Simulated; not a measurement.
# Dielectric response of Li2O (111) films, part 2 of 4

Wanted: ε of antifluorite Li2O (111) by finite fields on slabs, and the band edges against the vacuum where run.

Plane-wave DFT, PBEsol, built-in PAW.

So far, gap on the k-mesh (eV): step 2 (relaxation, 6 atoms, units 2) 3.04.

## Step 3: Atoms held, 6 atoms, units 2, field 0.1 V/Å

A sawtooth potential applies the field, turning back in the middle of the vacuum. With the dipole correction the typed value is the field outside the slab. The induced dipole is small, so the SCF threshold is tight.

input.yaml

```yaml
crystal:
  lattice:
    - [3.2668333279, -2.9e-09, 0.0]
    - [-1.6334166614, 2.8291606533, 0.0]
    - [0.0, 0.0, 22.0010373655]
  atoms:
    - { symbol: Li, position: [0.6666666667, 0.3333333333, 0.4119359758] }
    - { symbol: O, position: [0.3333333333, 0.6666666667, 0.4397106173] }
    - { symbol: Li, position: [0.0, 0.0, 0.4700411097] }
    - { symbol: Li, position: [0.3333333333, 0.6666666667, 0.5299588899] }
    - { symbol: O, position: [0.0, 0.0, 0.5602893814] }
    - { symbol: Li, position: [0.6666666667, 0.3333333333, 0.5880640259] }
kpoints:
  mp_grid: { grid: [12, 12, 1] }
hamiltonian:
  xc: pbesol
scf:
  occupations: { method: fixed }
  convergence: { dr2_threshold: 1.0e-10 }
efield:
  axis: 3
  dipole_correction: true
  ramp_position: 0.97
  ramp_width: 0.06
  amplitude: 0.1
output:
  write_potential: true
  write_density: true
  volumetric_format: npy
```

Run with:

```
> dft run input.yaml --threads 4 --pin off --max-ram 6144MiB --backend cpu --events-out ev --progress --plain --runs-dir out
```

Numbers of over 12 decimals in the logs are rounded to 6 here.

The log of the run:

```text
[...]
Crystal: 6 atoms, lattice volume = 203.342 Å³
Basis set: ecut = 420 eV, 4069 PW (Γ)
Bands: 18, of which v1, the nominal top of the filled ones, is band 12 counted from 1 (11 counted from 0)
Symmetry: 6 space group operations
k-points: 19 of 144 (time reversal used)
[...]
SCF iter   1: F=—  HF=-1945.292290 eV  |F-HF|=—  |Δ(HF+E_count)|=         —  Δρ=7.33e-2  dr2=1.74e1  ethr=3.10e-3  p=0.036 e·Å  D=3.21e-2 V/Å  ΔV_dip=-0.71 eV  dr2_dipole=5.34e-4  V_vac-E_F(+/−)=16.53/15.25 eV  ⟨swp⟩=5.9  Hψ=1817  notcnv=0  defer=71
[...]
SCF iter  12: F=-1939.036944 eV  HF=-1939.036944 eV  |F-HF|=1.43e-11  |Δ(HF+E_count)|=  2.81e-10  Δρ=1.90e-7  dr2=4.17e-11  ethr=1.00e-12  p=0.024 e·Å  D=2.14e-2 V/Å  ΔV_dip=-0.47 eV  dr2_dipole=7.00e-14  V_vac-E_F(+/−)=4.77/3.25 eV  ⟨swp⟩=11.9  Hψ=2145  notcnv=0
SCF 1 converged in 12 iterations: F = -1939.036944 eV  dr2 = 4.17e-11
[...]
SCF converged after 12 iterations
[...]
Free energy (F): -1939.036944 eV
[...]
Internal energy: -1939.036944 eV  (E = F + TS)
E sigma→0 (E₀):  -1939.036944 eV
Fermi energy:    -2.367777 eV
Dipole field:    D = 0.021389 V/Å  (p = 0.024036 e·Å, saw-weighted, corrected)
Work function:   not extracted (applied field tilts the vacuum); planar V_es + V_field profile in the machine report
[...]
--- Band table (eV; the first three rows and the last of 19) ---
  k-point 0: bands = [... 8 lower, -2.6177, -2.6177, -2.3678, -2.3678, 0.5378, 1.0194, 1.5531, 2.5997, ... 2 higher]
  k-point 1: bands = [... 8 lower, -2.7196, -2.6878, -2.5182, -2.4064, 0.6646, 1.1333, 1.6810, 2.7204, ... 2 higher]
  k-point 2: bands = [... 8 lower, -2.8928, -2.8652, -2.8135, -2.5165, 1.0313, 1.4701, 2.0632, 3.0811, ... 2 higher]
  k-point 18: bands = [... 8 lower, -4.0006, -3.4868, -3.0822, -3.0047, 4.6967, 5.4680, 5.6699, 6.1276, ... 2 higher]
```

Run time: 5 s. Hardware: 4 threads of Arm Neoverse N1, shared host; peak memory 0.41 GiB; 19 s of CPU time.

Numbers from this step:

```yaml
gap_on_the_k_mesh: 2.906 eV
dipole_along_the_normal: 0.02404 e·Å
```

The dipole is 0.0240 e·Å, and the gap on the mesh 2.906 eV.

## Step 4: Single point, 6 atoms, units 2, field -0.1 V/Å

Changes to input.yaml since step 3:

```diff
@@ -24,3 +24,3 @@
   ramp_width: 0.06
-  amplitude: 0.1
+  amplitude: -0.1
 output:
```

The log of the run:

```text
[...]
Crystal: 6 atoms, lattice volume = 203.342 Å³
Basis set: ecut = 420 eV, 4069 PW (Γ)
Bands: 18, of which v1, the nominal top of the filled ones, is band 12 counted from 1 (11 counted from 0)
Symmetry: 6 space group operations
k-points: 19 of 144 (time reversal used)
[...]
k-point 0: bands = [... 8 lower, -2.6177, -2.6177, -2.3678, -2.3678, 0.5378, 1.0194, 1.5531, 2.5997, ... 2 higher]
  k-point 1: bands = [... 8 lower, -2.7196, -2.6878, -2.5182, -2.4064, 0.6646, 1.1333, 1.6810, 2.7204, ... 2 higher]
  k-point 2: bands = [... 8 lower, -2.8928, -2.8652, -2.8135, -2.5165, 1.0313, 1.4701, 2.0632, 3.0811, ... 2 higher]
  k-point 18: bands = [... 8 lower, -4.0006, -3.4868, -3.0822, -3.0047, 4.6967, 5.4680, 5.6699, 6.1276, ... 2 higher]
[key lines of the parts left out:]
SCF converged after 12 iterations
Free energy (F): -1939.036944 eV
Fermi energy:    -2.367777 eV
Dipole field:    D = -0.021389 V/Å  (p = -0.024036 e·Å, saw-weighted, corrected)
```

Elapsed: 5 s, on 4 threads; peak memory 0.41 GiB; 19 s of CPU time.

The dipole is -0.0240 e·Å, and the gap on the mesh 2.906 eV.

## Step 5: Response with the atoms held, 6 atoms, units 2

This step: plane-wave DFT, PBEsol, built-in PAW; response to a field along the normal, atoms held.

The two fields give this film's response with the atoms held: the electronic part.

This step gave:

| Property | Result |
| --- | --- |
| equivalent conductor thickness p/(ε₀AE) | 4.706 Å |
| distance between the outer atoms | 3.875 Å |
| thickness | 5.335 Å |

Local field over the applied field, running mean. From the potentials at -0.1 and 0.1 V/Å; running mean over 2.667 Å, taken twice. Local field over applied field against z:

| z (Å) | local field over applied field |
| --- | --- |
| 4.5 | 0.996 |
| 5.0 | 0.990 |
| 5.5 | 0.976 |
| 6.0 | 0.948 |
| 6.5 | 0.896 |
| 7.0 | 0.817 |
| 7.5 | 0.713 |
| 8.0 | 0.592 |
| 8.5 | 0.475 |
| 9.0 | 0.381 |
| 9.5 | 0.318 |
| 10.0 | 0.284 |
| 10.5 | 0.274 |
| 11.0 | 0.273 |
| 11.5 | 0.274 |
| 12.0 | 0.284 |
| 12.5 | 0.318 |
| 13.0 | 0.381 |
| 13.5 | 0.475 |
| 14.0 | 0.592 |
| 14.5 | 0.713 |
| 15.0 | 0.817 |
| 15.5 | 0.896 |
| 16.0 | 0.948 |
| 16.5 | 0.976 |
| 17.0 | 0.990 |
| 17.5 | 0.996 |

Electrons, planar mean, per unit field. Table of induced electron density by z:

| z (Å) | induced electron density (e/Å³ per V/Å) |
| --- | --- |
| 4.11 | 3.4e-6 |
| 4.55 | 8.3e-6 |
| 4.84 | 1.4e-5 |
| 5.28 | 3.4e-5 |
| 5.57 | 5.8e-5 |
| 6.01 | 1.3e-4 |
| 6.31 | 2.1e-4 |
| 6.75 | 4.5e-4 |
| 7.04 | 7.1e-4 |
| 7.48 | 0.00137 |
| 7.77 | 0.00197 |
| 8.21 | 0.00289 |
| 8.51 | 0.00319 |
| 8.95 | 0.00220 |
| 9.39 | -0.00117 |
| 9.68 | 8.8e-4 |
| 10.12 | -0.00178 |
| 10.41 | -0.00340 |
| 10.85 | -0.00127 |
| 11.15 | 0.00127 |
| 11.59 | 0.00340 |
| 11.88 | 0.00178 |
| 12.32 | -8.8e-4 |
| 12.61 | 0.00117 |
| 13.05 | -0.00220 |
| 13.49 | -0.00319 |
| 13.79 | -0.00289 |
| 14.23 | -0.00197 |
| 14.52 | -0.00137 |
| 14.96 | -7.1e-4 |
| 15.25 | -4.5e-4 |
| 15.69 | -2.1e-4 |
| 15.99 | -1.3e-4 |
| 16.43 | -5.8e-5 |
| 16.72 | -3.4e-5 |
| 17.16 | -1.4e-5 |
| 17.45 | -8.3e-6 |
| 17.89 | -3.4e-6 |

By hand: between -0.1 and 0.1 V/Å the dipole changes by 0.04807 e·Å, a slope of 0.2404 e·Å²/V. A perfect conductor of thickness t has p = ε₀AEt, so t = 180.95 × 0.2404 / 9.242 = 4.71 Å (e/ε₀ = 180.95 V·Å, A in Å²).

The induced dipole is that of a conductor 4.71 Å thick.

## Step 6: Field on, atoms free, 6 atoms, field 0.05 V/Å

This step: plane-wave DFT, PBEsol, built-in PAW.

Now the atoms may follow the field. A weak field makes forces of meV/Å to tens of meV/Å, so the force tolerance is set well below the usual one.

Changes to input.yaml since step 4:

```diff
@@ -24,3 +24,6 @@
   ramp_width: 0.06
-  amplitude: -0.1
+  amplitude: 0.05
+relax:
+  f_tol: 0.0006
+  max_steps: 70
 output:
```

The log of the run:

```text
[...]
Crystal: 6 atoms, lattice volume = 203.342 Å³
Basis set: ecut = 420 eV, 4069 PW (Γ), exchange–correlation on 48×48×300 points (8 copies of the dense FFT grid, shifted against one another)
Bands: 18, of which v1, the nominal top of the filled ones, is band 12 counted from 1 (11 counted from 0)
Symmetry: 6 space group operations
k-points: 19 of 144 (time reversal used)
[...]
SCF iter   1: F=—  HF=-1945.291012 eV  |F-HF|=—  |Δ(HF+E_count)|=         —  Δρ=7.33e-2  dr2=1.74e1  ethr=3.10e-3  p=0.018 e·Å  D=1.61e-2 V/Å  ΔV_dip=-0.35 eV  dr2_dipole=1.33e-4  V_vac-E_F(+/−)=16.22/15.57 eV  ⟨swp⟩=5.9  Hψ=1815  notcnv=0  defer=72
[...]
SCF iter  12: F=-1939.035965 eV  HF=-1939.035965 eV  |F-HF|=4.32e-12  |Δ(HF+E_count)|=  9.71e-11  Δρ=1.75e-7  dr2=8.12e-11  ethr=1.00e-12  p=0.012 e·Å  D=1.07e-2 V/Å  ΔV_dip=-0.24 eV  dr2_dipole=7.20e-13  V_vac-E_F(+/−)=4.40/3.64 eV  ⟨swp⟩=5.0  Hψ=1701  notcnv=0
SCF 1 converged in 12 iterations: F = -1939.035965 eV  dr2 = 8.12e-11
[...]
relax step   1: F+E_penalty+E_count = -1939.03596500 eV  Δ(F+E_penalty+E_count) = +0.000e0 eV  max|allowed force component| = 2.678e-2 eV/Å  Δτ_max = 0.0000 Å  (12 SCF iters, accepted)
[...]
SCF iter   6: F=-1939.036028 eV  HF=-1939.036028 eV  |F-HF|=7.28e-12  |Δ(HF+E_count)|=   2.56e-9  Δρ=2.29e-7  dr2=8.64e-11  ethr=1.00e-12  p=0.014 e·Å  D=1.23e-2 V/Å  ΔV_dip=-0.27 eV  dr2_dipole=1.38e-12  V_vac-E_F(+/−)=4.39/3.66 eV  ⟨swp⟩=5.1  Hψ=1707  notcnv=0
SCF 2 converged in 6 iterations: F = -1939.036028 eV  dr2 = 8.64e-11
[...]
relax step   2: F+E_penalty+E_count = -1939.03602798 eV  Δ(F+E_penalty+E_count) = -6.298e-5 eV  max|allowed force component| = 1.092e-2 eV/Å  Δτ_max = 0.0011 Å  (6 SCF iters, accepted)
SCF iter   1: F=—  HF=-1939.036076 eV  |F-HF|=—  |Δ(HF+E_count)|=         —  Δρ=3.81e-5  dr2=1.67e-5  ethr=5.54e-7  p=0.014 e·Å  D=1.23e-2 V/Å  ΔV_dip=-0.27 eV  dr2_dipole=5.29e-6  V_vac-E_F(+/−)=4.39/3.66 eV  ⟨swp⟩=2.4  Hψ=807  notcnv=0  defer=59
[...]
SCF iter   6: F=-1939.036039 eV  HF=-1939.036039 eV  |F-HF|=6.80e-11  |Δ(HF+E_count)|=  7.65e-10  Δρ=1.59e-7  dr2=4.34e-11  ethr=1.00e-12  p=0.015 e·Å  D=1.33e-2 V/Å  ΔV_dip=-0.29 eV  dr2_dipole=2.26e-12  V_vac-E_F(+/−)=4.37/3.67 eV  ⟨swp⟩=6.8  Hψ=1517  notcnv=0
SCF 3 converged in 6 iterations: F = -1939.036039 eV  dr2 = 4.34e-11
relax step   3: F+E_penalty+E_count = -1939.03603911 eV  Δ(F+E_penalty+E_count) = -1.113e-5 eV  max|allowed force component| = 1.285e-3 eV/Å  Δτ_max = 0.0007 Å  (6 SCF iters, accepted)
SCF iter   1: F=—  HF=-1939.036039 eV  |F-HF|=—  |Δ(HF+E_count)|=         —  Δρ=3.37e-6  dr2=5.23e-8  ethr=6.93e-9  p=0.015 e·Å  D=1.33e-2 V/Å  ΔV_dip=-0.29 eV  dr2_dipole=2.77e-9  V_vac-E_F(+/−)=4.37/3.67 eV  ⟨swp⟩=2.2  Hψ=880  notcnv=0  defer=31
[...]
SCF iter   5: F=-1939.036039 eV  HF=-1939.036039 eV  |F-HF|=6.82e-13  |Δ(HF+E_count)|=  5.37e-11  Δρ=8.61e-8  dr2=1.46e-11  ethr=1.00e-12  p=0.015 e·Å  D=1.33e-2 V/Å  ΔV_dip=-0.29 eV  dr2_dipole=2.70e-12  V_vac-E_F(+/−)=4.37/3.67 eV  ⟨swp⟩=6.0  Hψ=1395  notcnv=0
SCF 4 converged in 5 iterations: F = -1939.036039 eV  dr2 = 1.46e-11
relax step   4: F+E_penalty+E_count = -1939.03603924 eV  Δ(F+E_penalty+E_count) = -1.257e-7 eV  max|allowed force component| = 5.426e-4 eV/Å  Δτ_max = 0.0001 Å  (5 SCF iters, accepted)
NSCF: frozen V_eff on 19 k-points
the band table was solved once a step of the walk had ended and its energy, with any forces and stress, was formed, with the checks that follow a solve (2900 applications of the Hamiltonian). They found nothing against the state; the energy, forces and stress were not computed again (output.eigenvalues in the input reference)
[...]
SCF converged after 5 iterations
[...]
Free energy (F): -1939.036039 eV
[...]
Internal energy: -1939.036039 eV  (E = F + TS)
E sigma→0 (E₀):  -1939.036039 eV
Fermi energy:    -2.371975 eV
Dipole field:    D = 0.013314 V/Å  (p = 0.014961 e·Å, saw-weighted, corrected)
Work function:   not extracted (applied field tilts the vacuum); planar V_es + V_field profile in the machine report
[...]
--- Forces (eV/Å), atoms counted from 1 ---
  atom   1  Li    -0.00000000     0.00000000    -0.00021631
  atom   2  O      0.00000000     0.00000000     0.00012503
  atom   3  Li     0.00000000    -0.00000000     0.00054333
  atom   4  Li    -0.00000000     0.00000000    -0.00016597
  atom   5  O      0.00000000    -0.00000000    -0.00015690
  atom   6  Li     0.00000000    -0.00000000    -0.00012455
  max |Σ_I F_I| component: 4.63e-6 eV/Å
--- Band table (eV; the first three rows and the last of 19) ---
  k-point 0: bands = [... 8 lower, -2.6097, -2.6097, -2.3720, -2.3720, 0.6493, 0.9361, 1.7358, 2.4759, ... 2 higher]
  k-point 1: bands = [... 8 lower, -2.7116, -2.6805, -2.5231, -2.4099, 0.7812, 1.0434, 1.8664, 2.5959, ... 2 higher]
  k-point 2: bands = [... 8 lower, -2.8899, -2.8591, -2.8170, -2.5188, 1.1600, 1.3656, 2.2552, 2.9549, ... 2 higher]
  k-point 18: bands = [... 8 lower, -4.0279, -3.4861, -3.0479, -3.0360, 4.7003, 5.5543, 5.5944, 6.1750, ... 2 higher]
--- Relaxed structure (4 steps of the walk, 4 accepted, 0 SCFs on fresh bases) ---
  F+E_penalty+E_count = -1939.03603924 eV   max|allowed force component| = 5.426e-4 eV/Å
  atoms:
    - { symbol: Li, position: [0.666667, 0.333333, 0.412006] }
    - { symbol: O, position: [0.333333, 0.666667, 0.439629] }
    - { symbol: Li, position: [0, 0, 0.470064] }
    - { symbol: Li, position: [0.333333, 0.666667, 0.529959] }
    - { symbol: O, position: [0, 0, 0.560205] }
    - { symbol: Li, position: [0.666667, 0.333333, 0.588138] }
```

Run time: 10 s. Hardware: 4 threads; peak memory 0.42 GiB.

Hardly anything moved in the relaxation; the energy changed by under 0.2 meV an atom.

Numbers from this step:

```
gap on the k-mesh       : 3.021 eV
dipole along the normal : 0.01496 e·Å
```

The relaxation took 4 steps and lowered the energy by 7.4e-5 eV; the largest force on the free atoms ends at 5.4e-4 eV/Å.

The dipole is 0.0150 e·Å, and the gap on the mesh 3.021 eV.

## Step 7: Relaxing in the field, 6 atoms, field -0.05 V/Å

The opposite sign, again from the field-free geometry; the difference of the two cancels what relaxes without a field.

Changes to input.yaml since step 6:

```diff
@@ -24,3 +24,3 @@
   ramp_width: 0.06
-  amplitude: 0.05
+  amplitude: -0.05
 relax:
```

The log of the run:

```text
[...]
Crystal: 6 atoms, lattice volume = 203.342 Å³
Basis set: ecut = 420 eV, 4069 PW (Γ), exchange–correlation on 48×48×300 points (8 copies of the dense FFT grid, shifted against one another)
Bands: 18, of which v1, the nominal top of the filled ones, is band 12 counted from 1 (11 counted from 0)
Symmetry: 6 space group operations
k-points: 19 of 144 (time reversal used)
[...]
F+E_penalty+E_count = -1939.03603924 eV   max|allowed force component| = 5.425e-4 eV/Å
  atoms:
    - { symbol: Li, position: [0.666667, 0.333333, 0.411862] }
    - { symbol: O, position: [0.333333, 0.666667, 0.439795] }
    - { symbol: Li, position: [0, 0, 0.470041] }
    - { symbol: Li, position: [0.333333, 0.666667, 0.529936] }
    - { symbol: O, position: [0, 0, 0.560371] }
    - { symbol: Li, position: [0.666667, 0.333333, 0.587994] }
[key lines of the parts left out:]
SCF converged after 5 iterations
Free energy (F): -1939.036039 eV
Fermi energy:    -2.371975 eV
Dipole field:    D = -0.013314 V/Å  (p = -0.014961 e·Å, saw-weighted, corrected)
```

Elapsed: 10 s, on 4 threads; peak memory 0.42 GiB; 38 s of CPU time.

No atom moved by 0.005 Å in the relaxation.

The relaxation took 4 steps and lowered the energy by 7.4e-5 eV; the largest force on the free atoms ends at 5.4e-4 eV/Å.

The dipole is -0.0150 e·Å, and the gap on the mesh 3.021 eV.

## Step 8: Response with the atoms relaxed, 6 atoms, units 2

This step: plane-wave DFT, PBEsol, built-in PAW; response to a field along the normal, atoms relaxed.

The two relaxed runs give the static response.

Numbers from this step:

```
equivalent conductor thickness p/(ε₀AE) : 5.858 Å
```

Local field over the applied field, running mean. From the potentials at -0.05 and 0.05 V/Å; running mean over 2.667 Å, taken twice. The local field over applied field by z:

| z (Å) | local field over applied field |
| --- | --- |
| 4.5 | 0.997 |
| 5.0 | 0.992 |
| 5.5 | 0.981 |
| 6.0 | 0.960 |
| 6.5 | 0.889 |
| 7.0 | 0.757 |
| 7.5 | 0.638 |
| 8.0 | 0.491 |
| 8.5 | 0.323 |
| 9.0 | 0.185 |
| 9.5 | 0.149 |
| 10.0 | 0.132 |
| 10.5 | 0.103 |
| 11.0 | 0.0955 |
| 11.5 | 0.103 |
| 12.0 | 0.132 |
| 12.5 | 0.149 |
| 13.0 | 0.185 |
| 13.5 | 0.322 |
| 14.0 | 0.490 |
| 14.5 | 0.637 |
| 15.0 | 0.757 |
| 15.5 | 0.889 |
| 16.0 | 0.960 |
| 16.5 | 0.981 |
| 17.0 | 0.992 |
| 17.5 | 0.997 |

The induced dipole is that of a conductor 5.86 Å thick.

## Step 9: Relaxation, 9 atoms, units 3

This step: plane-wave DFT, PBEsol, built-in PAW.

System of this step: Li2O (111), 3 units. The cell holds 9 atoms: 6 Li and 3 O. Its edges and angles: a = 3.267 Å, b = 3.267 Å, c = 24.668 Å, α = 90.0°, β = 90.0°, γ = 120.0°. It derives from Li2O (antifluorite Li2O). Vacuum lies along c.

The next thickness, treated alike, so that differences show the interior and the faces cancel.

input.yaml

```yaml
crystal:
  lattice:
    - [3.26683333, 0.0, 0.0]
    - [-1.63341666, 2.82916065, 0.0]
    - [0.0, 0.0, 24.6683956091]
  atoms:
    - { symbol: Li, position: [0.66666667, 0.33333333, 0.3648392925] }
    - { symbol: O, position: [0.33333333, 0.66666667, 0.391871434] }
    - { symbol: Li, position: [0.0, 0.0, 0.4189035755] }
    - { symbol: Li, position: [0.33333333, 0.66666667, 0.4729678585] }
    - { symbol: O, position: [0.0, 0.0, 0.5] }
    - { symbol: Li, position: [0.66666667, 0.33333333, 0.5270321415] }
    - { symbol: Li, position: [0.0, 0.0, 0.5810964245] }
    - { symbol: O, position: [0.66666667, 0.33333333, 0.608128566] }
    - { symbol: Li, position: [0.33333333, 0.66666667, 0.6351607075] }
kpoints:
  mp_grid: { grid: [12, 12, 1] }
hamiltonian:
  xc: pbesol
scf:
  occupations: { method: fixed }
  convergence: { dr2_threshold: 1.0e-09 }
efield:
  axis: 3
  dipole_correction: true
  ramp_position: 0.97
  ramp_width: 0.06
relax:
  f_tol: 0.003
  max_steps: 100
output:
  eigenvalues: true
  write_potential: true
  write_density: true
  volumetric_format: npy
  elf: true
```

The log of the run:

```text
[...]
Crystal: 9 atoms, lattice volume = 227.995 Å³
Basis set: ecut = 420 eV, 4547 PW (Γ), exchange–correlation on 48×48×360 points (8 copies of the dense FFT grid, shifted against one another)
Bands: 27, of which v1, the nominal top of the filled ones, is band 18 counted from 1 (17 counted from 0)
Symmetry: 6 space group operations
[...]
- { symbol: Li, position: [0.333333, 0.666667, 0.473373] }
    - { symbol: O, position: [0, 0, 0.500000] }
    - { symbol: Li, position: [0.666667, 0.333333, 0.526627] }
    - { symbol: Li, position: [-6.707836303326864e-19, -3.3539181516634703e-19, 0.580057] }
    - { symbol: O, position: [0.666667, 0.333333, 0.607093] }
    - { symbol: Li, position: [0.333333, 0.666667, 0.631897] }
[key lines of the parts left out:]
SCF converged after 6 iterations
Free energy (F): -2908.914272 eV
Fermi energy:    -1.814418 eV
Dipole field:    D = -0.000000 V/Å  (p = -0.000000 e·Å, saw-weighted, corrected)
Work function:   Φ+ = 4.0391 eV   Φ− = 4.0391 eV
```

Run time: 30 s. Hardware: 4 threads; peak memory 0.55 GiB; 1.9 min of CPU time.

Step by step:

| step | energy less that of the first step (eV) | largest force component (eV/Å) |
| --- | --- | --- |
| 1 | 0.0000 | 0.2558 |
| 2 | -0.0134 | 0.0970 |
| 3 | -0.0167 | 0.0148 |
| 4 | -0.0168 | 0.0087 |
| 5 | -0.0168 | 0.0012 |

Forces are held to the 6 operations that the run works with; a distortion that breaks them can't arise in this run.

The atoms that moved most (Å):

| atom | dx | dy | dz | length |
| --- | --- | --- | --- | --- |
| Li9 | 0.000 | 0.000 | -0.080 | 0.080 |
| Li1 | 0.000 | 0.000 | 0.080 | 0.080 |
| Li7 | 0.000 | 0.000 | -0.026 | 0.026 |
| Li3 | 0.000 | 0.000 | 0.026 | 0.026 |
| O2 | 0.000 | 0.000 | 0.026 | 0.026 |
| O8 | 0.000 | 0.000 | -0.026 | 0.026 |
| Li6 | 0.000 | 0.000 | -0.010 | 0.010 |
| Li4 | 0.000 | 0.000 | 0.010 | 0.010 |

The relaxed structure:

```cif
data_structure
_symmetry_space_group_name_H-M 'P 1'
_symmetry_Int_Tables_number 1
_cell_length_a 3.2668
_cell_length_b 3.2668
_cell_length_c 24.6684
_cell_angle_alpha 90.000
_cell_angle_beta 90.000
_cell_angle_gamma 120.000
_cell_volume 228.00
loop_
_atom_site_label
_atom_site_type_symbol
_atom_site_fract_x
_atom_site_fract_y
_atom_site_fract_z
_atom_site_occupancy
Li1 Li 0.66667 0.33333 0.36810 1
O2 O 0.33333 0.66667 0.39291 1
Li3 Li 0.00000 0.00000 0.41994 1
Li4 Li 0.33333 0.66667 0.47337 1
O5 O 0.00000 0.00000 0.50000 1
Li6 Li 0.66667 0.33333 0.52663 1
Li7 Li 0.00000 0.00000 0.58006 1
O8 O 0.66667 0.33333 0.60709 1
Li9 Li 0.33333 0.66667 0.63190 1
```

The relaxation took 5 steps and lowered the energy by 0.017 eV; the largest force on the free atoms ends at 0.0012 eV/Å.

The gap is 3.13 eV, with the valence edge 4.04 eV and the conduction edge 0.91 eV under the upper vacuum level.

(Continued in part 3 of 4.)

[Logs are printed without paths, hosts, clocks, repeated set-up lines and the standing remarks that a program may print on its own settings, such as how far it seeks lower states.]

[Hosts, paths, dates, database ids (printed as entryN), source tags and the programs' standing remarks are cut or masked in the printed files.]

[Maps of the electrostatic potential energy from the program leave out the sawtooth potential of an applied field or a dipole correction, so their vacuum need not be flat; planar profiles and work functions include it.]
